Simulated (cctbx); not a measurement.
**Lattice, Laue class and space group of a new crystal**

Cell: a = 8.7640 Å, b = 2.5850 Å, c = 5.7310 Å, α = 90.00°, β = 102.34°, γ = 90.00°. Expected content of the cell: Cu8 Ni4.

Simulated single-crystal data (cctbx): Mo Kα, λ = 0.71073 Å, to d = 0.75 Å, 50 % of the full sphere, strongest reflection 20000 counts, noise from counting, a 2 % proportional error and a noise floor of 4 counts (s.d.); no absorption, some extinction.

A first pass over the reflections prints:

```text
640 reflections to d = 0.751 A
centring   violations  <I/sigma> of those
    A        133 of   315      7.2
    B        133 of   329      7.0
    C          0 of   338     -0.1
    I        133 of   318      8.3
    R        179 of   433      7.6
    F        133 of   491      4.6
Laue class    unique    Rint  (classes that these axes allow; Friedel mates merged)
C 1 2/m 1         165   0.020
space group    extra absences  I>4sigma  <I/sigma>
C 1 2 1                 0          0         -  acentric
C 1 m 1                 0          0         -  acentric
C 1 2/m 1               0          0         -  centric
Wilson B = 0.09 A^2   <|E^2-1|> = 1.377 (0.968 centric, 0.736 acentric)   E^2>4: 11.7 %
shell (A)         n   <I/sigma>
 5.60 - 1.50     20     18.4
 1.50 - 1.19     24     18.0
 1.19 - 1.04     23     28.7
 1.04 - 0.95     17     20.2
 0.95 - 0.88     15     13.2
 0.88 - 0.83     22     19.6
 0.83 - 0.79     23     23.8
 0.79 - 0.75     21     18.3
```

**Question.** What are the lattice type, the Laue class and the likely space group?

The reflections that C centring forbids are absent (⟨I/σ⟩ near 0), so the lattice is C.

Only C 1 2/m 1 fits these axes (Rint 0.020); a search for a hidden higher lattice was not made.

3 settings pass the absence test. No glide or screw absences show, which leaves C 1 2 1, C 1 m 1 and C 1 2/m 1.

⟨|E²−1|⟩ = 1.377 is above even the centric ideal, a mark of pseudo-translation (a class of systematically weak reflections). It says nothing here on a centre of symmetry. The Wilson B of 0.09 Å² means U ≈ 0.0011 Å², too small to be real: the Wilson fit fails with so few reflections and atoms.

The true group is Cm (no. 8), Laue class 2/m, non-centrosymmetric. The tables only narrow the choice to the tied entries; cell content, site symmetry and trial solutions must settle it.

The model was made for the exercise: a known structure type with other elements put in, its volume estimated, not relaxed; displacement parameters are assumed.

Cost of the run (cctbx, space-group search, Cu2Ni): 0.31 s of wall time on 1 thread of Intel Xeon Platinum 8259CL at 2.50GHz (Skylake/Cascade Lake), shared host.

[Logs are printed without paths, hosts, clocks, repeated set-up lines and the standing remarks that a program may print on its own settings, such as how far it seeks lower states.]
